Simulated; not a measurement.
# Ga(1−x)Al(x)As (zinc blende start): ε∞ along the axis against x, fitted and tested on a withheld row

System: Ga(1−x)Al(x)As (zinc blende start). Ordered cells of 8 atoms, one for each x, each relaxed inside the symmetry of its start. From the study “Ga(1−x)Al(x)As (zinc blende start): ordered cells across the composition range”.

Method: DFT LDA, scalar-relativistic, plane waves, PAW; PAW set soft_1. Settings shared by all rows: cutoff 420 eV, 6×6×6 k-mesh. In at least one run the field response is not settled by the k meshes in reach, so its dielectric tensor, Born charges and longitudinal modes are rough. The PAW files were made for PBE; the program adapts parts of them to the functional of the run, but their partial waves stay those of PBE, an approximation that was not tested in this session.

Levels at the zone centre of the cell, translations apart; modes folded in from the zone edge are among them, so a column need not follow one mode; no LO-TO term but where the field is named. The axis is the Cartesian z axis of the cell.

The table, with one value held back:

```
   x  ε∞ along the axis
   0             14.787
0.25             12.719
 0.5             11.375
0.75                  ?
   1              9.450
```

Q: Fit the rows given and predict the ε∞ along the axis at x = 0.75.

**Law.** Alloy properties are written as the straight line between the end members (for lattice constants, Vegard's rule) less a bowing term b x (1 − x). In symbols, y = c0 (1 − x) + c1 x − c2 x (1 − x).

**Fit.** Least squares on 4 rows gives c0 = 14.7486, c1 = 9.46281 and c2 = 3.23018.

| x | computed | fit | computed − fit |
| --- | --- | --- | --- |
| 0 | 14.787 | 14.7486 | 0.0384 |
| 0.25 | 12.719 | 12.8215 | -0.1025 |
| 0.5 | 11.375 | 11.2982 | 0.0768 |
| 1 | 9.450 | 9.4628 | -0.0128 |

The bowing parameter is b = c2 = 3.23; at x = 0.5 it moves the value by -6.7 % from the straight line.

**Prediction.** At x = 0.75 the law predicts 10.1786. The computed value is 10.385, 0.2064 above the prediction (2.0 % of it). The row lies between fitted rows, so this is an interpolation.

Measured cost of this study's runs, whether or not they are used above (LDA, 8 atoms, k-mesh 6×6×6, cutoff 420 eV), all on 4 threads of Arm Neoverse V1, shared host:

| run | formula | runs | wall time |
| --- | --- | --- | --- |
| cell relaxation | GaAs | 2 | 17 to 29 s each |
| DFPT phonons | GaAs | 1 | 3.6 min |
| cell relaxation | AlAs | 2 | 9.3 to 17 s each |
| DFPT phonons | AlAs | 1 | 1.8 min |
| cell relaxation | AlGaAs2 | 2 | 29 to 51 s each |
| DFPT phonons | AlGaAs2 | 1 | 8.3 min |
| cell relaxation | AlGa3As4 | 2 | 17 to 30 s each |
| DFPT phonons | AlGa3As4 | 1 | 6.6 min |
| cell relaxation | Al3GaAs4 | 2 | 12 to 23 s each |
| DFPT phonons | Al3GaAs4 | 1 | 4.7 min |

[Logs are printed without paths, hosts, clocks, repeated set-up lines and the standing remarks that a program may print on its own settings, such as how far it seeks lower states.]

[Hosts, paths, dates, database ids (printed as entryN), source tags and the programs' standing remarks are cut or masked in the printed files.]
